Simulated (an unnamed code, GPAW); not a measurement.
# A 10-layer slab of Sr(110): converging a work function, part 2 of 3

Wanted: a convergence study on the slab a 10-layer slab of Sr(110).

GPAW 26.7.0 and the unnamed code; unnamed-code plane waves; slab in vacuum with a dipole correction, relaxation (the session's first sound run).

So far, upper work function (eV): step 2 (relaxation) 2.59.

## Step 3: The slab's potential

With the geometry fixed, the planar mean of the potential gives the vacuum level on each side.

This step: GPAW, PAW setups; slab in vacuum (GPAW 26.7.0).

run.py

```python
import json
import numpy as np
from ase import Atoms
from gpaw import GPAW, PW

slab = Atoms(
    ['Sr', 'Sr', 'Sr', 'Sr', 'Sr', 'Sr', 'Sr', 'Sr', 'Sr', 'Sr'],
    positions=[
        [3.04000, 2.14960, 9.00000],
        [0.00000, 0.00000, 11.14960],
        [3.04000, 2.14960, 13.29921],
        [0.00000, 0.00000, 15.44881],
        [3.04000, 2.14960, 17.59842],
        [0.00000, 0.00000, 19.71784],
        [3.04000, 2.14960, 21.84314],
        [0.00000, 0.00000, 23.99774],
        [3.04000, 2.14960, 26.08089],
        [0.00000, 0.00000, 28.16993]],
    cell=[[6.08, 0.0, 0.0], [0.0, 4.29921, 0.0], [0.0, 0.0, 37.34644]],
    pbc=[True, True, False])

slab.calc = GPAW(mode=PW(400), xc='PBE', kpts={'size': (5, 7, 1), 'gamma': True},
                 occupations={'name': 'fermi-dirac', 'width': 0.1}, nbands='160%',
                 convergence={'density': 1e-05}, maxiter=200,
                 poissonsolver={'dipolelayer': 'xy'},
                 symmetry={'tolerance': 1e-3}, txt='slab.txt')
result = {}
energy = slab.get_potential_energy()
fermi = slab.calc.get_fermi_level()
v = slab.calc.get_electrostatic_potential().mean((0, 1)) - fermi
n = slab.calc.get_pseudo_density().mean((0, 1))
L = slab.cell[2, 2]
z = np.arange(len(v)) * L / len(v)
low, high = slab.positions[:, 2].min(), slab.positions[:, 2].max()
below, above = np.interp([low - 6.8, high + 6.8], z, v)
slopes = [np.interp(x, z, np.gradient(v, z)) for x in (low - 6.8, high + 6.8)]
eps = np.array([[slab.calc.get_eigenvalues(k, s) for k in range(len(slab.calc.get_ibz_k_points()))]
                for s in range(slab.calc.get_number_of_spins())]) - fermi
top, bottom = eps[eps < 0].max(), eps[eps > 0].min()
dipole = slab.get_dipole_moment()[2]
print(f'energy {energy:.4f} eV, Fermi level {fermi:.4f} eV, dipole {dipole:.5f} e A')
print(f'potential 6.8 A off the faces, from the Fermi level: lower {below:.4f} eV, upper {above:.4f} eV')
print(f'slope of the potential there: lower {slopes[0]:.5f}, upper {slopes[1]:.5f} eV/A')
print(f'nearest levels on the mesh: {top:.4f} and {bottom:.4f} eV')
print('magnetic moment', round(slab.get_magnetic_moment(), 3))
result.update(energy=energy, fermi=fermi, dipole=dipole, below=below, above=above, slopes=slopes, edges=[top, bottom],
              z=z.tolist(), v=v.tolist(), n=n.tolist(), positions=slab.positions.tolist(),
              forces=slab.get_forces(apply_constraint=False).tolist(), moments=slab.get_magnetic_moments().tolist())
json.dump(result, open('result.json', 'w'))
```

Run with:

```console
$ OMP_NUM_THREADS=1 OPENBLAS_NUM_THREADS=1 python run.py
```

The log of the run:

```text
energy -15.3572 eV, Fermi level 0.9319 eV, dipole -0.00024 e A
potential 6.8 A off the faces, from the Fermi level: lower 2.5927 eV, upper 2.5947 eV
slope of the potential there: lower -0.00016, upper 0.00017 eV/A
nearest levels on the mesh: -0.0205 and 0.0121 eV
magnetic moment 0.0
```

Hardware: 1 thread of Arm Neoverse N1, shared host.

This step gave:

- dipole along the normal: -2.35e-4 e·Å
- levels nearest the Fermi level on the mesh: -0.02050, 0.01211 eV from the Fermi level
- upper work function: 2.595 eV
- lower work function: 2.593 eV

The electrostatic potential energy of an electron (without an applied field's), less the Fermi level, planar mean oscillates, so the rows of the table below give means over windows of 2.13 Å about each position, cut where the curve ends. Its maxima inside the range that stand out by 2 % of the span (Å: eV): 10.1: -0.964, 12.2: -0.835, 14.4: -0.848, 16.5: -0.839, 18.7: -0.933, 20.8: -0.929, 22.9: -0.809, 25.1: -1.04, 27.1: -1.16. Its minima: 9.0: -7.05, 11.1: -6.72, 13.3: -6.82, 15.5: -6.84, 17.6: -6.86, 19.6: -6.72, 21.9: -6.83, 24.0: -6.87, 26.0: -6.77, 28.2: -7.11.

Electrostatic potential energy of an electron (without an applied field's), less the Fermi level, planar mean against z; means over each step:

```tsv
z (Å)	electrostatic potential energy of an electron (without an applied field's), less the Fermi level, planar mean (eV)
1.06	2.59
3.19	2.59
5.32	2.55
7.46	0.954
9.58	-3.56
11.71	-3.39
13.84	-3.43
15.97	-3.43
18.11	-3.49
20.23	-3.50
22.36	-3.42
24.50	-3.55
26.62	-3.62
28.75	-2.57
30.89	2.36
33.02	2.59
35.14	2.59
```

The pseudo valence density, planar mean oscillates, so the rows of the table below give means over windows of 2.13 Å about each position, cut where the curve ends. Its maxima inside the range that stand out by 2 % of the span (Å: e/Å³): 9.0: 0.302, 11.1: 0.309, 13.2: 0.306, 15.4: 0.304, 17.5: 0.302, 19.6: 0.304, 21.8: 0.305, 23.9: 0.302, 26.0: 0.311, 28.2: 0.304. Its minima: 10.0: 0.0757, 12.2: 0.0759, 14.3: 0.0769, 16.4: 0.0778, 18.6: 0.0812, 20.7: 0.0797, 22.8: 0.0772, 25.0: 0.0836, 27.1: 0.0822.

Table of pseudo valence density, planar mean by z; means over each step:

z (Å), pseudo valence density, planar mean (e/Å³) and a bar:
```
     3.19      0.000 
     5.32      0.001 
     7.46      0.034 ######
     9.58      0.175 #############################
    11.71      0.179 #############################
    13.84      0.178 #############################
    15.97      0.178 #############################
    18.11      0.180 #############################
    20.23      0.180 #############################
    22.36      0.178 #############################
    24.50      0.183 ##############################
    26.62      0.184 ##############################
    28.75      0.143 #######################
    30.89      0.003 #
    33.02      0.000 
    35.14      0.000
```

Force by atom:

```tsv
atom	x (eV/Å)	y (eV/Å)	z (eV/Å)	size
Sr1	0.0000	0.0000	0.0643	0.0643
Sr2	0.0000	0.0000	0.0184	0.0184
Sr3	0.0000	0.0000	-0.0632	0.0632
Sr4	0.0000	0.0000	-0.0053	0.0053
Sr5	0.0000	0.0000	-0.0288	0.0288
Sr6	0.0000	0.0000	0.0017	0.0017
Sr7	0.0000	0.0000	0.0014	0.0014
Sr8	0.0000	0.0000	-0.0064	0.0064
Sr9	0.0000	0.0000	0.0028	0.0028
Sr10	0.0000	0.0000	0.0133	0.0133
```

The potential is flat to 1.7e-4 eV/Å where it is read, so the vacuum is wide enough. The geometry is the other program's minimum; here the largest force on a free atom is 0.013 eV/Å.

## Step 4: Cutoff 200

The cutoff limits how sharply the smooth valence waves can vary, which tells mostly near the atoms.

Changes to run.py since step 3:

```diff
@@ -21,3 +21,3 @@
 
-slab.calc = GPAW(mode=PW(400), xc='PBE', kpts={'size': (5, 7, 1), 'gamma': True},
+slab.calc = GPAW(mode=PW(200), xc='PBE', kpts={'size': (5, 7, 1), 'gamma': True},
                  occupations={'name': 'fermi-dirac', 'width': 0.1}, nbands='160%',
```

The log of the run:

```text
energy -12.6323 eV, Fermi level 0.9365 eV, dipole -0.00046 e A
potential 6.8 A off the faces, from the Fermi level: lower 2.5952 eV, upper 2.5975 eV
slope of the potential there: lower -0.00036, upper 0.00028 eV/A
nearest levels on the mesh: -0.0199 and 0.0045 eV
magnetic moment 0.0
```

The run finished. A setting was moved off its sound value on purpose, so it serves as a test and not as the result.

The fault put into the input: a cutoff under that of the base run: the energy of the cell lies 2.7 eV from the base value (ecut = 200).

The two runs compared:

```tsv
quantity	this run	sound run	difference
upper work function (eV)	2.5975	2.5947	0.00283
lower work function (eV)	2.5952	2.5927	0.00253
```

## Step 5: Cutoff 300

The cutoff limits how sharply the smooth valence waves can vary, which tells mostly near the atoms.

Changes to run.py since step 4:

```diff
@@ -21,3 +21,3 @@
 
-slab.calc = GPAW(mode=PW(200), xc='PBE', kpts={'size': (5, 7, 1), 'gamma': True},
+slab.calc = GPAW(mode=PW(300), xc='PBE', kpts={'size': (5, 7, 1), 'gamma': True},
                  occupations={'name': 'fermi-dirac', 'width': 0.1}, nbands='160%',
```

The log of the run:

```text
energy -15.0664 eV, Fermi level 0.9319 eV, dipole -0.00021 e A
potential 6.8 A off the faces, from the Fermi level: lower 2.5927 eV, upper 2.5954 eV
slope of the potential there: lower -0.00014, upper 0.00019 eV/A
nearest levels on the mesh: -0.0206 and 0.0127 eV
magnetic moment 0.0
```

The run finished. A setting was moved off its sound value on purpose, so it serves as a test and not as the result.

The fault put into the input: a cutoff under that of the base run: the energy of the cell lies 0.29 eV from the base value (ecut = 300).

The two runs compared:

```tsv
quantity	this run	sound run	difference
upper work function (eV)	2.5954	2.5947	7.2e-4
lower work function (eV)	2.5927	2.5927	4.7e-5
```

## Step 6: Cutoff 700: ecut = 700

The cutoff limits how sharply the smooth valence waves can vary, which tells mostly near the atoms.

Changes to run.py since step 5:

```diff
@@ -21,3 +21,3 @@
 
-slab.calc = GPAW(mode=PW(300), xc='PBE', kpts={'size': (5, 7, 1), 'gamma': True},
+slab.calc = GPAW(mode=PW(700), xc='PBE', kpts={'size': (5, 7, 1), 'gamma': True},
                  occupations={'name': 'fermi-dirac', 'width': 0.1}, nbands='160%',
```

The log of the run:

```text
energy -15.5449 eV, Fermi level 0.9322 eV, dipole -0.00026 e A
potential 6.8 A off the faces, from the Fermi level: lower 2.5927 eV, upper 2.5948 eV
slope of the potential there: lower -0.00016, upper 0.00016 eV/A
nearest levels on the mesh: -0.0205 and 0.0120 eV
magnetic moment 0.0
```

This step gave:

- dipole along the normal: -2.64e-4 e·Å
- levels nearest the Fermi level on the mesh: -0.02049, 0.01202 eV from the Fermi level

The electrostatic potential energy of an electron (without an applied field's), less the Fermi level, planar mean oscillates, so the rows of the table below give means over windows of 2.1 Å about each position, cut where the curve ends. Its maxima inside the range that stand out by 2 % of the span (Å: eV): 10.1: -0.957, 12.2: -0.815, 14.3: -0.865, 16.6: -0.854, 18.7: -0.934, 20.9: -0.961, 23.0: -0.814, 25.1: -1.04, 27.1: -1.16. Its minima: 8.9: -7.01, 11.1: -6.77, 13.3: -6.85, 15.5: -6.82, 17.6: -6.85, 19.7: -6.84, 21.8: -6.79, 24.0: -6.84, 26.1: -6.81, 28.2: -7.12.

The electrostatic potential energy of an electron (without an applied field's), less the Fermi level, planar mean by z; means over each step:

z (Å), electrostatic potential energy of an electron (without an applied field's), less the Fermi level, planar mean (eV) and a bar from the least value:
```
     1.05       2.59 ##############################
     3.15       2.59 ##############################
     5.25       2.55 ##############################
     7.35       1.25 #######################
     9.45      -3.59 
    11.55      -3.41 #
    13.65      -3.47 #
    15.75      -3.47 #
    17.85      -3.51 
    19.95      -3.52 
    22.05      -3.48 #
    24.15      -3.53 
    26.25      -3.56 
    28.35      -3.35 #
    30.45       2.12 ############################
    32.55       2.58 ##############################
    34.65       2.59 ##############################
    36.75       2.59 ##############################
```

The pseudo valence density, planar mean oscillates, so the rows of the table below give means over windows of 2.18 Å about each position, cut where the curve ends. Its maxima inside the range that stand out by 2 % of the span (Å: e/Å³): 9.0: 0.303, 11.2: 0.309, 13.2: 0.305, 15.4: 0.309, 17.6: 0.310, 19.8: 0.309, 21.8: 0.307, 24.0: 0.310, 26.1: 0.310, 28.2: 0.304. Its minima: 10.1: 0.0761, 12.3: 0.0763, 14.3: 0.0760, 16.5: 0.0752, 18.7: 0.0782, 20.9: 0.0792, 22.9: 0.0754, 25.1: 0.0818, 27.1: 0.0830.

Pseudo valence density, planar mean against z; means over each step:

```tsv
z (Å)	pseudo valence density, planar mean (e/Å³)
3.27	2.2e-5
5.45	9.7e-4
7.63	0.0519
9.81	0.177
11.99	0.179
14.17	0.179
16.35	0.179
18.53	0.184
20.71	0.183
22.89	0.179
25.07	0.189
27.25	0.186
29.43	0.0650
31.61	0.00115
33.79	2.7e-5
```

Force by atom:

```tsv
atom	x (eV/Å)	y (eV/Å)	z (eV/Å)	size
Sr1	0.0000	0.0000	0.0635	0.0635
Sr2	0.0000	0.0000	0.0186	0.0186
Sr3	0.0000	0.0000	-0.0625	0.0625
Sr4	0.0000	0.0000	-0.0048	0.0048
Sr5	0.0000	0.0000	-0.0287	0.0287
Sr6	0.0000	0.0000	0.0014	0.0014
Sr7	0.0000	0.0000	0.0012	0.0012
Sr8	0.0000	0.0000	-0.0063	0.0063
Sr9	0.0000	0.0000	0.0030	0.0030
Sr10	0.0000	0.0000	0.0137	0.0137
```

The upper face's work function is 2.595 eV, against 2.595 eV in the first plane-wave PBE run at this geometry.

## Step 7: K mesh 2×2

The mesh in the plane samples the bands: a metal's Fermi level needs it dense, and band edges must lie on it.

Changes to run.py since step 6:

```diff
@@ -21,3 +21,3 @@
 
-slab.calc = GPAW(mode=PW(700), xc='PBE', kpts={'size': (5, 7, 1), 'gamma': True},
+slab.calc = GPAW(mode=PW(400), xc='PBE', kpts={'size': (2, 2, 1), 'gamma': True},
                  occupations={'name': 'fermi-dirac', 'width': 0.1}, nbands='160%',
```

The log of the run:

```text
energy -15.2891 eV, Fermi level 0.9699 eV, dipole -0.00020 e A
potential 6.8 A off the faces, from the Fermi level: lower 2.4795 eV, upper 2.4812 eV
slope of the potential there: lower -0.00025, upper 0.00026 eV/A
nearest levels on the mesh: -0.0045 and 0.0284 eV
magnetic moment 0.0
```

The run finished with changed settings (kpts = [2, 2]); it serves as a test.

The two runs compared:

```tsv
quantity	this run	sound run	difference
upper work function (eV)	2.4812	2.5947	-0.113
lower work function (eV)	2.4795	2.5927	-0.113
```

The two runs differ clearly in the upper work function: 2.48 eV against 2.59 eV.

## Step 8: K mesh 3×4

The mesh in the plane samples the bands: a metal's Fermi level needs it dense, and band edges must lie on it.

Changes to run.py since step 7:

```diff
@@ -21,3 +21,3 @@
 
-slab.calc = GPAW(mode=PW(400), xc='PBE', kpts={'size': (2, 2, 1), 'gamma': True},
+slab.calc = GPAW(mode=PW(400), xc='PBE', kpts={'size': (3, 4, 1), 'gamma': True},
                  occupations={'name': 'fermi-dirac', 'width': 0.1}, nbands='160%',
```

The log of the run:

```text
energy -15.4771 eV, Fermi level 0.9358 eV, dipole -0.00017 e A
potential 6.8 A off the faces, from the Fermi level: lower 2.5966 eV, upper 2.5981 eV
slope of the potential there: lower -0.00016, upper 0.00017 eV/A
nearest levels on the mesh: -0.0284 and 0.0041 eV
magnetic moment 0.0
```

The run finished with changed settings (kpts = [3, 4]); it serves as a test.

The two runs compared:

```tsv
quantity	this run	sound run	difference
upper work function (eV)	2.5981	2.5947	0.00343
lower work function (eV)	2.5966	2.5927	0.00392
```

## Step 9: K mesh 8×10: kpts = [8, 10]

The mesh in the plane samples the bands: a metal's Fermi level needs it dense, and band edges must lie on it.

Changes to run.py since step 8:

```diff
@@ -21,3 +21,3 @@
 
-slab.calc = GPAW(mode=PW(400), xc='PBE', kpts={'size': (3, 4, 1), 'gamma': True},
+slab.calc = GPAW(mode=PW(400), xc='PBE', kpts={'size': (8, 10, 1), 'gamma': True},
                  occupations={'name': 'fermi-dirac', 'width': 0.1}, nbands='160%',
```

The log of the run:

```text
energy -15.3435 eV, Fermi level 0.9309 eV, dipole -0.00022 e A
potential 6.8 A off the faces, from the Fermi level: lower 2.5945 eV, upper 2.5964 eV
slope of the potential there: lower -0.00016, upper 0.00017 eV/A
nearest levels on the mesh: -0.0015 and 0.0003 eV
magnetic moment 0.0
```

This step gave:

```yaml
dipole_along_the_normal: -2.22e-4 e·Å
levels_nearest_the_fermi_level_on_the_mesh: -0.001524, 3.46e-4 eV from the Fermi level
upper_work_function: 2.596 eV
lower_work_function: 2.594 eV
```

The electrostatic potential energy of an electron (without an applied field's), less the Fermi level, planar mean oscillates, so the rows of the table below give means over windows of 2.13 Å about each position, cut where the curve ends. Its maxima inside the range that stand out by 2 % of the span (Å: eV): 10.1: -0.964, 12.2: -0.836, 14.4: -0.847, 16.5: -0.838, 18.7: -0.934, 20.8: -0.928, 22.9: -0.808, 25.1: -1.04, 27.1: -1.16. Its minima: 9.0: -7.05, 11.1: -6.72, 13.3: -6.82, 15.5: -6.83, 17.6: -6.85, 19.6: -6.72, 21.9: -6.83, 24.0: -6.87, 26.0: -6.77, 28.2: -7.11.

The electrostatic potential energy of an electron (without an applied field's), less the Fermi level, planar mean by z; means over each step:

```tsv
z (Å)	electrostatic potential energy of an electron (without an applied field's), less the Fermi level, planar mean (eV)
1.06	2.59
3.19	2.59
5.32	2.55
7.46	0.954
9.58	-3.56
11.71	-3.39
13.84	-3.43
15.97	-3.43
18.11	-3.49
20.23	-3.49
22.36	-3.42
24.50	-3.55
26.62	-3.62
28.75	-2.57
30.89	2.36
33.02	2.59
35.14	2.60
```

The upper face's work function is 2.596 eV, against 2.595 eV in the first plane-wave PBE run at this geometry.

## Step 10: Scheme Methfessel-Paxton of order 0 (Gaussian), smearing 0.2

Smearing changes the occupations near the Fermi level, and with them the level itself. Smearing helps the SCF of a metal converge, but it blurs occupations at band edges near the Fermi level.

Changes to run.py since step 9:

```diff
@@ -21,4 +21,4 @@
 
-slab.calc = GPAW(mode=PW(400), xc='PBE', kpts={'size': (8, 10, 1), 'gamma': True},
-                 occupations={'name': 'fermi-dirac', 'width': 0.1}, nbands='160%',
+slab.calc = GPAW(mode=PW(400), xc='PBE', kpts={'size': (5, 7, 1), 'gamma': True},
+                 occupations={'name': 'methfessel-paxton', 'width': 0.2}, nbands='160%',
                  convergence={'density': 1e-05}, maxiter=200,
```

The log of the run:

```text
energy -15.3576 eV, Fermi level 0.9432 eV, dipole -0.00020 e A
potential 6.8 A off the faces, from the Fermi level: lower 2.5800 eV, upper 2.5818 eV
slope of the potential there: lower -0.00016, upper 0.00017 eV/A
nearest levels on the mesh: -0.0310 and 0.0014 eV
magnetic moment 0.0
```

This step gave:

| Property | Result |
| --- | --- |
| dipole along the normal | -2.03e-4 e·Å |
| levels nearest the Fermi level on the mesh | -0.03100, 0.001385 eV from the Fermi level |
| upper work function | 2.582 eV |
| lower work function | 2.580 eV |

The electrostatic potential energy of an electron (without an applied field's), less the Fermi level, planar mean oscillates, so the rows of the table below give means over windows of 2.13 Å about each position, cut where the curve ends. Its maxima inside the range that stand out by 2 % of the span (Å: eV): 10.1: -0.974, 12.2: -0.844, 14.4: -0.858, 16.5: -0.851, 18.7: -0.942, 20.8: -0.940, 22.9: -0.820, 25.1: -1.05, 27.1: -1.17. Its minima: 9.0: -7.06, 11.1: -6.73, 13.3: -6.83, 15.5: -6.85, 17.6: -6.87, 19.6: -6.73, 21.9: -6.84, 24.0: -6.88, 26.0: -6.78, 28.2: -7.12.

The electrostatic potential energy of an electron (without an applied field's), less the Fermi level, planar mean by z; means over each step:

```tsv
z (Å)	electrostatic potential energy of an electron (without an applied field's), less the Fermi level, planar mean (eV)
1.06	2.58
3.19	2.58
5.32	2.53
7.46	0.942
9.58	-3.57
11.71	-3.40
13.84	-3.44
15.97	-3.44
18.11	-3.50
20.23	-3.51
22.36	-3.43
24.50	-3.55
26.62	-3.63
28.75	-2.58
30.89	2.34
33.02	2.58
35.14	2.58
```

The upper face's work function is 2.582 eV, against 2.595 eV in the first plane-wave PBE run at this geometry.

(Continued in part 3 of 3.)

[Logs are printed without paths, hosts, clocks, repeated set-up lines and the standing remarks that a program may print on its own settings, such as how far it seeks lower states.]

[Hosts, paths, dates, database ids (printed as entryN), source tags and the programs' standing remarks are cut or masked in the printed files.]
